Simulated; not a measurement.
# The blue phosphorene bilayer (AB) between two gates

Wanted: Fermi level and gate voltage of the blue phosphorene bilayer (AB) as it is charged.

Method: plane-wave DFT, PBE-D3(BJ), built-in PAW.

Report form: the programs' logs are mostly left out.

## 1. The starting structure

The cell holds 4 atoms: 4 P. Its edges and angles: a = 3.280 Å, b = 3.280 Å, c = 42.380 Å, α = 90.0°, β = 90.0°, γ = 120.0°. Regions: layer 1: blue phosphorene, 2 atoms (2 P); layer 2: blue phosphorene, 2 atoms (2 P). Vacuum lies along c.

## 2. Relaxing the slab

The starting cell is a guess, so the in-plane lattice and the atoms are relaxed first, with the slab cut off from its images along the normal.

input.yaml

```yaml
crystal:
  lattice:
    - [3.28, 0.0, 0.0]
    - [-1.64, 2.8405633244, 0.0]
    - [0.0, 0.0, 42.3799999985]
  atoms:
    - { symbol: P, position: [0.6666666667, 0.3333333333, 0.4329872582] }
    - { symbol: P, position: [0.3333333333, 0.6666666667, 0.4622463426] }
    - { symbol: P, position: [0.0, 0.0, 0.5377536574] }
    - { symbol: P, position: [0.6666666667, 0.3333333333, 0.5670127418] }
  periodic: [true, true, false]
kpoints:
  mp_grid: { grid: [12, 12, 1] }
hamiltonian:
  xc: pbe
  dispersion: d3bj
scf:
  occupations: { method: fermi_dirac, width: 0.05 }
  convergence: { dr2_threshold: 1.0e-09 }
relax:
  f_tol: 0.004
  max_steps: 90
  cell: {}
output:
  write_potential: true
  write_density: true
  volumetric_format: npy
```

Run with:

```
dft run input.yaml --threads 4 --pin off --max-ram 12288MiB --backend cpu --events-out ev --progress --plain --runs-dir out
```

Elapsed: 12 s, on 4 threads of Arm Neoverse V1, shared host; peak memory 0.66 GiB.

Relaxation path:

| step | energy less that of the first step (eV) | largest force component (eV/Å) | volume (Å³) |
| --- | --- | --- | --- |
| 1 | 0.0000 | 0.0609 | 394.86 |
| 2 | -0.0045 | 0.1049 | 390.72 |
| 3 | -0.0046 | 0.1222 | 388.33 |
| 4 | -0.0056 | 0.0101 | 389.18 |
| 5 | -0.0056 | 0.0038 | 389.45 |
| 6* | -0.0055 | 0.0039 | 389.45 |

Relaxation steps marked * repeat the geometry before them on a plane-wave basis chosen anew for their cell, so energy and pressure can jump there.

Forces are held to the 12 operations that the run works with; a distortion that breaks them can't arise in this run.

| cell as run | before | after | change |
| --- | --- | --- | --- |
| a (Å) | 3.280 | 3.257 | -0.7 % |
| b (Å) | 3.280 | 3.257 | -0.7 % |

The atoms that moved most (Å, along periodic axes as changes of fractional coordinates times the final cell, across vacuum about the mean position):

```
atom     dx     dy      dz  length
  P4  0.000  0.000   0.072   0.072
  P1  0.000  0.000  -0.072   0.072
  P2  0.000  0.000  -0.070   0.070
  P3  0.000  0.000   0.070   0.070
```

Final coordinates:

```xyz
4
Lattice="3.2575 0.0000 0.0000 -1.6287 2.8210 0.0000 0.0000 0.0000 42.3800" Properties=species:S:1:pos:R:3
P     1.6287    0.9403   18.2775
P     0.0000    1.8807   19.5203
P     0.0000    0.0000   22.8597
P     1.6287    0.9403   24.1025
```

The lattice constant a goes from 3.280 to 3.257 Å.

## 3. Gated layer, added electrons 0, start network

The slab is cut off from its images along the normal. A charged sheet stands for each gate, the layer takes the opposite charge, and a barrier ahead of the sheet keeps electrons from leaking to it. The uncharged case sets the zero; a dense mesh is needed because few carriers fill a small part of the zone.

The cell differs from the one that the last finished run ended in (c 42.380 → 41.525 Å).

input.yaml

```yaml
crystal:
  lattice:
    - [3.257455887, 0.0, 0.0]
    - [-1.6287279435, 2.8210395498, 0.0]
    - [0.0, 0.0, 41.5249602803]
  atoms:
    - { symbol: P, position: [0.6666666667, 0.3333333333, 0.4298619404] }
    - { symbol: P, position: [0.3333333333, 0.6666666667, 0.4597904339] }
    - { symbol: P, position: [0.0, 0.0, 0.5402095661] }
    - { symbol: P, position: [0.6666666667, 0.3333333333, 0.5701380596] }
  periodic: [true, true, false]
  symmetry: { detect: true }
kpoints:
  mp_grid: { grid: [90, 90, 1] }
  band_path:
    path: [[0, 0, 0], [0.5, 0, 0], [0.33333333, 0.33333333, 0], [0, 0, 0]]
    npoints: 16
hamiltonian:
  xc: pbe
  dispersion: d3bj
scf:
  occupations: { method: fermi_dirac, width: 0.02585 }
  convergence: { dr2_threshold: 1.0e-10 }
output:
  forces: true
  eigenvalues: true
  dos: { projected: true, e_range: [-3, 3], de: 0.01 }
  write_potential: true
  write_density: true
  volumetric_format: npy
  elf: true
external_charges:
  - { charge: 0, barrier: 10, axis: 3, height: 28.175, sigma: 0.25 }
  - { charge: 0, barrier: 10, axis: 3, height: 13.35, sigma: 0.25 }
```

Run time: 2.4 min. Hardware: 4 threads; peak memory 3.9 GiB.

Numbers from this step:

- gap on the k-mesh: 1.155 eV
- gap along the path: 1.160 eV
- smallest direct gap along the path: 1.707 eV
- gap, the smaller of path and mesh: 1.155 eV
- potential beyond the upper barrier and gate, less the barrier, from the Fermi level: 5.010 eV

Running mean over a fixed 2.7 Å (it still follows the layers) of the planar mean; beyond a gate it holds the 10 eV model barrier. The electron's electrostatic potential energy less the Fermi level by z:

```csv
z (Å),electron's electrostatic potential energy less the Fermi level (eV)
4,15.0
5,15.0
6,15.0
7,15.0
8,15.0
9,15.0
10,15.0
11,15.0
12,14.6
13,11.3
14,7.63
15,4.98
16,3.46
17,-2.45
18,-8.33
19,-8.04
20,-2.43
21,-0.169
22,-4.90
23,-9.55
24,-5.48
25,0.479
26,4.59
27,5.82
28,9.37
29,13.0
30,15.0
31,15.0
32,15.0
33,15.0
34,15.0
35,15.0
36,15.0
37,15.0
38,15.0
```

The density of states has structure finer than the step of the table below, so its rows give means over 0.2 eV, whole bins alone (the curve runs from -3 to 2.53 eV). Peaks (eV: height): -2.22: 4.49, -2.14: 4.19, -1.68: 6.45, -0.62: 7.02, 1.48: 4.16, 1.75: 3.59, 2.29: 3.55.

Density of states against energy, zero at the Fermi level of the run, which the smearing sets inside the gap; means over each step:

```
energy (eV)  density of states (states/eV a cell)
       -2.8                                  2.05
       -2.6                                  2.22
       -2.4                                  1.95
       -2.2                                  3.34
       -2.0                                  3.12
       -1.8                                  3.55
       -1.6                                  3.22
       -1.4                                  1.21
       -1.2                                 0.873
       -1.0                                 0.773
       -0.8                                  1.30
       -0.6                                  2.18
       -0.4                                     0
       -0.2                                     0
        0.0                                     0
        0.2                                     0
        0.4                                     0
        0.6                                 0.514
        0.8                                 0.816
        1.0                                  1.97
        1.2                                  2.30
        1.4                                  2.82
        1.6                                  2.25
        1.8                                  2.54
        2.0                                  2.47
        2.2                                  2.71
        2.4                                  2.68
```

Projected DOS per atom over height of the atomic layer and energy from the Fermi level. Layers: P P P P from below.

Ten even steps from '0' (0.00 states/eV) to '9' (0.85 states/eV), each cell a mean:
```
6666
6666
6666
6556
7777
5555
3333
1111
0000
0000
0000
0000
5555
2332
2222
3333
9889
9999
9999
6666
7667
4444
```
Columns: height of the atomic layer (Å) from 17.9 to 23.7 (not evenly spaced); rows upwards: energy from the Fermi level (eV) from -2.98 to 2.52.

Electronic bands along the path, in eV, zero at the Fermi level of the run, which the smearing sets inside the gap:

```csv
point,band 7,band 8,band 9,band 10,band 11,band 12,band 13,band 14
Γ,-1.24,-1.23,-1.23,-0.76,2.75,2.75,2.76,2.84
halfway,-2.62,-2.58,-1.73,-0.72,1.09,1.23,3.63,4.09
M,-3.46,-3.41,-2.89,-2.24,0.75,0.95,1.75,2.91
halfway,-3.78,-3.75,-2.74,-2.24,1.38,2.18,2.98,3.14
K,-3.02,-2.99,-2.99,-2.83,0.96,0.96,3.67,4.36
halfway,-3.94,-3.90,-1.62,-0.74,2.16,2.67,3.06,3.18
Γ,-1.24,-1.23,-1.23,-0.76,2.75,2.75,2.76,2.84
```

Valence density in the ca plane at fractional y = 0.333, with atoms of P within 0.2 Å of it. It is the smooth field of the valence electrons, not physical close to the nuclei.

Ten even steps from '0' (0.00 e/Å³) to '9' (0.74 e/Å³), each cell a mean:
```
00000000000136787532100001246887521000000000
00000000000278568521000000136856951000000000
00000000001388237521000000136623962000000000
00000000000268678521000000136867841000000000
00000000000135777532100001246776420000000000
00000000000012345543210012455542100000000000
00000000000001234554210013455421100000000000
00000000000012345543200012455543210000000000
```
Columns run along c (16.0 Å, from fractional 0.31 to 0.69 of the cell), rows up along a (3.3 Å). Atoms in or near the plane, at fractional coordinates: P at (0.43, 0.67), P at (0.57, 0.67).

ELF in the ca plane at fractional y = 0.333, with atoms of P within 0.2 Å of it. It is the smooth field of the valence electrons, not physical close to the nuclei.

Ten even steps from '0' (0.00) to '9' (0.97), each cell a mean:
```
00000000247888777654210023457777888631000000
00000001479997226531000001246523999863100000
00000002589996003421000000135201899974100000
00000001479998336531100001246534999863100000
00000000136788777654310023457777887531000000
00000000001234456666630146666654432100000000
00000000000001235667740157765431100000000000
00000000001344566666630146666655432100000000
```
Columns run along c (16.0 Å, from fractional 0.31 to 0.69 of the cell), rows up along a (3.3 Å). Atoms in or near the plane, at fractional coordinates: P at (0.43, 0.67), P at (0.57, 0.67).

Electrostatic potential energy in the ca plane at fractional y = 0.333, with atoms of P within 0.2 Å of it. With pseudopotentials it is smooth inside the atoms' cores, unlike the true potential.

Values in eV, 5 rows by 16 columns, each cell a mean:
```
  8   0   0   0 -11 -35  -8  -2  -1  -4 -18 -31  -3   0   0   3
  8   0   0   0 -23 -59 -13  -2  -1  -3 -34 -54  -5   0   0   3
  8   0   0   0 -11 -36  -9  -2  -1  -4 -19 -32  -3   0   0   3
  8   0   0   0  -3  -7 -11  -4  -1  -8  -9  -5  -1   0   0   3
  8   0   0   0  -2  -6 -11  -4  -1  -8 -10  -5  -1   0   0   3
```
Columns run along c (16.0 Å, from fractional 0.31 to 0.69 of the cell; values clipped at the 3rd and 97th percentile), rows up along a (3.3 Å). Atoms in or near the plane, at fractional coordinates: P at (0.43, 0.67), P at (0.57, 0.67).

The gap, the smaller of path and mesh, is 1.155 eV.

## 4. Gated layer, added electrons 1×10¹³ per cm²

input.yaml, as its differences from that of step 3:

```diff
@@ -12,2 +12,3 @@
   symmetry: { detect: true }
+total_charge: -0.00919
 kpoints:
@@ -26,3 +27,2 @@
   eigenvalues: true
-  dos: { projected: true, e_range: [-3, 3], de: 0.01 }
   write_potential: true
@@ -30,5 +30,6 @@
   volumetric_format: npy
-  elf: true
 external_charges:
   - { charge: 0, barrier: 10, axis: 3, height: 28.175, sigma: 0.25 }
+  - { charge: 0.004595, axis: 3, height: 29.675, sigma: 0.5 }
   - { charge: 0, barrier: 10, axis: 3, height: 13.35, sigma: 0.25 }
+  - { charge: 0.004595, axis: 3, height: 11.85, sigma: 0.5 }
```

Run time: 2.9 min. Hardware: 4 threads; peak memory 4 GiB; 12 min of CPU time.

Numbers from this step:

```yaml
energy_at_zero_smearing: -3023.6828 eV
potential_beyond_the_upper_barrier_and_gate_less_the_barrier_from_the_fermi_level: 4.043 eV
```

The electronic bands at the labelled points (eV, zero at the Fermi level):

```csv
point,band 7,band 8,band 9,band 10,band 11,band 12,band 13,band 14
Γ,-1.77,-1.77,-1.77,-1.32,2.21,2.21,2.22,2.30
halfway,-3.16,-3.12,-2.28,-1.27,0.55,0.69,3.09,3.55
M,-3.99,-3.95,-3.43,-2.79,0.22,0.41,1.20,2.37
halfway,-4.32,-4.29,-3.28,-2.79,0.84,1.63,2.44,2.59
K,-3.56,-3.53,-3.53,-3.37,0.42,0.42,3.13,3.81
halfway,-4.48,-4.44,-2.16,-1.29,1.62,2.12,2.52,2.64
Γ,-1.77,-1.77,-1.77,-1.32,2.21,2.21,2.22,2.30
```

Against the uncharged case this takes +0.97 V.

## 5. Gated layer, added electrons -1×10¹³ per cm²

input.yaml, as its differences from that of step 4:

```diff
@@ -12,3 +12,3 @@
   symmetry: { detect: true }
-total_charge: -0.00919
+total_charge: 0.00919
 kpoints:
@@ -32,4 +32,4 @@
   - { charge: 0, barrier: 10, axis: 3, height: 28.175, sigma: 0.25 }
-  - { charge: 0.004595, axis: 3, height: 29.675, sigma: 0.5 }
+  - { charge: -0.004595, axis: 3, height: 29.675, sigma: 0.5 }
   - { charge: 0, barrier: 10, axis: 3, height: 13.35, sigma: 0.25 }
-  - { charge: 0.004595, axis: 3, height: 11.85, sigma: 0.5 }
+  - { charge: -0.004595, axis: 3, height: 11.85, sigma: 0.5 }
```

Elapsed: 2.5 min, on 4 threads; peak memory 3.9 GiB; 9.9 min of CPU time.

Against the uncharged case this takes -0.95 V.

## 6. Gated layer, added electrons 3×10¹³ per cm²

input.yaml, as its differences from that of step 5:

```diff
@@ -12,3 +12,3 @@
   symmetry: { detect: true }
-total_charge: 0.00919
+total_charge: -0.027568
 kpoints:
@@ -32,4 +32,4 @@
   - { charge: 0, barrier: 10, axis: 3, height: 28.175, sigma: 0.25 }
-  - { charge: -0.004595, axis: 3, height: 29.675, sigma: 0.5 }
+  - { charge: 0.013784, axis: 3, height: 29.675, sigma: 0.5 }
   - { charge: 0, barrier: 10, axis: 3, height: 13.35, sigma: 0.25 }
-  - { charge: -0.004595, axis: 3, height: 11.85, sigma: 0.5 }
+  - { charge: 0.013784, axis: 3, height: 11.85, sigma: 0.5 }
```

Run time: 2.6 min. Hardware: 4 threads; peak memory 4 GiB.

Electronic bands along the path, in eV, zero at the Fermi level:

```csv
point,band 7,band 8,band 9,band 10,band 11,band 12,band 13,band 14
Γ,-1.81,-1.81,-1.81,-1.38,2.18,2.18,2.18,2.27
halfway,-3.20,-3.16,-2.33,-1.32,0.51,0.65,3.04,3.51
M,-4.03,-3.98,-3.48,-2.84,0.18,0.38,1.15,2.30
halfway,-4.36,-4.33,-3.33,-2.83,0.79,1.58,2.40,2.55
K,-3.61,-3.57,-3.57,-3.42,0.37,0.37,3.08,3.75
halfway,-4.51,-4.47,-2.22,-1.34,1.57,2.06,2.48,2.60
Γ,-1.81,-1.81,-1.81,-1.38,2.18,2.18,2.18,2.27
```

Against the uncharged case this takes +1.86 V.

## 7. Gated layer, added electrons -3×10¹³ per cm²

input.yaml, as its differences from that of step 6:

```diff
@@ -12,3 +12,3 @@
   symmetry: { detect: true }
-total_charge: -0.027568
+total_charge: 0.027568
 kpoints:
@@ -32,4 +32,4 @@
   - { charge: 0, barrier: 10, axis: 3, height: 28.175, sigma: 0.25 }
-  - { charge: 0.013784, axis: 3, height: 29.675, sigma: 0.5 }
+  - { charge: -0.013784, axis: 3, height: 29.675, sigma: 0.5 }
   - { charge: 0, barrier: 10, axis: 3, height: 13.35, sigma: 0.25 }
-  - { charge: 0.013784, axis: 3, height: 11.85, sigma: 0.5 }
+  - { charge: -0.013784, axis: 3, height: 11.85, sigma: 0.5 }
```

Elapsed: 2.8 min, on 4 threads; peak memory 3.9 GiB.

Electronic bands along the path, in eV, zero at the Fermi level:

```csv
point,band 7,band 8,band 9,band 10,band 11,band 12,band 13,band 14
Γ,-0.70,-0.69,-0.69,-0.19,3.29,3.29,3.31,3.38
halfway,-2.08,-2.04,-1.17,-0.16,1.64,1.78,4.19,4.64
M,-2.91,-2.87,-2.34,-1.69,1.30,1.50,2.31,3.48
halfway,-3.23,-3.20,-2.19,-1.69,1.94,2.73,3.54,3.69
K,-2.46,-2.45,-2.45,-2.27,1.51,1.51,4.23,4.93
halfway,-3.40,-3.36,-1.06,-0.19,2.72,3.23,3.61,3.73
Γ,-0.70,-0.69,-0.69,-0.19,3.29,3.29,3.31,3.38
```

Against the uncharged case this takes -1.82 V.

## 8. Gated layer, added electrons 10×10¹³ per cm²

input.yaml, the sections that differ from step 7:

```yaml
total_charge: -0.091894
output:
  forces: true
  eigenvalues: true
  dos: { projected: true, e_range: [-3, 3], de: 0.01 }
  write_potential: true
  write_density: true
  volumetric_format: npy
  elf: true
external_charges:
  - { charge: 0, barrier: 10, axis: 3, height: 28.175, sigma: 0.25 }
  - { charge: 0.045947, axis: 3, height: 29.675, sigma: 0.5 }
  - { charge: 0, barrier: 10, axis: 3, height: 13.35, sigma: 0.25 }
  - { charge: 0.045947, axis: 3, height: 11.85, sigma: 0.5 }
# crystal, kpoints, hamiltonian, scf: as in step 7
```

Elapsed: 2.7 min, on 4 threads; peak memory 4 GiB; 11 min of CPU time.

Against the uncharged case this takes +4.88 V.

## 9. Gated layer, added electrons -10×10¹³ per cm²

input.yaml, as its differences from that of step 8:

```diff
@@ -12,3 +12,3 @@
   symmetry: { detect: true }
-total_charge: -0.091894
+total_charge: 0.091894
 kpoints:
@@ -34,4 +34,4 @@
   - { charge: 0, barrier: 10, axis: 3, height: 28.175, sigma: 0.25 }
-  - { charge: 0.045947, axis: 3, height: 29.675, sigma: 0.5 }
+  - { charge: -0.045947, axis: 3, height: 29.675, sigma: 0.5 }
   - { charge: 0, barrier: 10, axis: 3, height: 13.35, sigma: 0.25 }
-  - { charge: 0.045947, axis: 3, height: 11.85, sigma: 0.5 }
+  - { charge: -0.045947, axis: 3, height: 11.85, sigma: 0.5 }
```

The job ended after 2.8 min (4 threads; peak memory 3.9 GiB; 11 min of CPU time).

The density of states has structure finer than the step of the table below, so its rows give means over 0.1 eV, whole bins alone (the curve runs from -3 to 1.99 eV). Peaks (eV: height): -2.89: 3.03, -2.13: 3.32, -1.66: 5.63, -1.54: 4.66, -1.09: 5.84, -0.02: 8.93, 1.50: 2.94.

Density of states against energy, zero at the Fermi level; means over each step:

| energy (eV) | density of states (states/eV a cell) |
| --- | --- |
| -2.9 | 2.83 |
| -2.8 | 2.10 |
| -2.7 | 1.73 |
| -2.6 | 1.48 |
| -2.5 | 1.25 |
| -2.4 | 1.08 |
| -2.3 | 1.64 |
| -2.2 | 2.23 |
| -2.1 | 2.58 |
| -2.0 | 2.03 |
| -1.9 | 1.92 |
| -1.8 | 1.94 |
| -1.7 | 3.02 |
| -1.6 | 3.05 |
| -1.5 | 3.35 |
| -1.4 | 3.03 |
| -1.3 | 3.17 |
| -1.2 | 3.52 |
| -1.1 | 4.77 |
| -1.0 | 2.37 |
| -0.9 | 1.22 |
| -0.8 | 1.19 |
| -0.7 | 0.886 |
| -0.6 | 0.726 |
| -0.5 | 0.736 |
| -0.4 | 0.761 |
| -0.3 | 0.817 |
| -0.2 | 0.944 |
| -0.1 | 2.42 |
| 0.0 | 3.21 |
| 0.1 | 0 |
| 0.2 | 0 |
| 0.3 | 0 |
| 0.4 | 0 |
| 0.5 | 0 |
| 0.6 | 0 |
| 0.7 | 0 |
| 0.8 | 0 |
| 0.9 | 0 |
| 1.0 | 0 |
| 1.1 | 0.251 |
| 1.2 | 0.721 |
| 1.3 | 0.901 |
| 1.4 | 0.737 |
| 1.5 | 1.68 |
| 1.6 | 2.31 |
| 1.7 | 2.27 |
| 1.8 | 2.27 |
| 1.9 | 2.40 |

Against the uncharged case this takes -4.81 V.

## 10. The series together

This step: plane-wave DFT, PBE-D3(BJ), built-in PAW; charging by gates.

The potential behind each gate is read from every run and counted from the uncharged case.

Voltage on the gate against the layer's Fermi level, from the uncharged case, mean of the two gates. Table of gate voltage by added electrons:

```
added electrons (10¹³ per cm²)  gate voltage (V)
                        -10.00             -4.81
                         -3.00             -1.82
                         -1.00            -0.951
                          0.00                 0
                          1.00             0.968
                          3.00              1.86
                         10.00              4.88
```

Charge step over voltage step between neighbouring densities. The total capacitance by added electrons:

| added electrons (10¹³ per cm²) | total capacitance (µF/cm²) |
| --- | --- |
| -6.50 | 3.74 |
| -2.00 | 3.70 |
| -0.50 | 1.68 |
| 0.50 | 1.66 |
| 2.00 | 3.59 |
| 6.50 | 3.71 |

By hand: 10¹³ electrons per cm² are 0.001 e/Å², which by Gauss's law end a field of 0.181 V/Å. At 10×10¹³ holes per cm², shared by two gates, the field towards a gate is 0.905 V/Å, which over the 6 Å from the outer atoms would drop 5.43 V; the run needs 4.81 V.

## 11. Varying the input

This step: plane-wave DFT, PBE-D3(BJ), built-in PAW.

A run with a changed input: it repeats the earlier run at 1 × 10¹³ added electrons per cm² with kpoints.mp_grid.grid from [90, 90, 1] to [12, 12, 1].

input.yaml, the sections that differ from step 9:

```yaml
total_charge: -0.00919
kpoints:
  mp_grid: { grid: [12, 12, 1] }
  band_path:
    path: [[0, 0, 0], [0.5, 0, 0], [0.33333333, 0.33333333, 0], [0, 0, 0]]
    npoints: 16
output:
  forces: true
  eigenvalues: true
  write_potential: true
  write_density: true
  volumetric_format: npy
external_charges:
  - { charge: 0, barrier: 10, axis: 3, height: 28.175, sigma: 0.25 }
  - { charge: 0.004595, axis: 3, height: 29.675, sigma: 0.5 }
  - { charge: 0, barrier: 10, axis: 3, height: 13.35, sigma: 0.25 }
  - { charge: 0.004595, axis: 3, height: 11.85, sigma: 0.5 }
# crystal, hamiltonian, scf: as in step 9
```

Elapsed: 7.5 s, on 4 threads; peak memory 0.7 GiB; 29 s of CPU time.

| quantity | this run | earlier run | difference |
| --- | --- | --- | --- |
| potential beyond the upper barrier and gate, less the barrier, from the Fermi level (eV) | 4.053 | 4.043 | 0.0098 |

Nothing in the table moves by 0.01 in its unit. The run took 10 SCF cycles against 11.

The change did no harm here.

(Part 1 of 2 ends here.)

[Logs are printed without paths, hosts, clocks, repeated set-up lines and the standing remarks that a program may print on its own settings, such as how far it seeks lower states.]

[Hosts, paths, dates, database ids (printed as entryN), source tags and the programs' standing remarks are cut or masked in the printed files.]

[Maps of the electrostatic potential energy from the program leave out the sawtooth potential of an applied field or a dipole correction, so their vacuum need not be flat; planar profiles and work functions include it.]

[The density of states shown here was stored with 400 of the rows of the run's finer table, so its peaks can read low, often by over a quarter, or be missed, and its means over a window can be off by a tenth or more.]
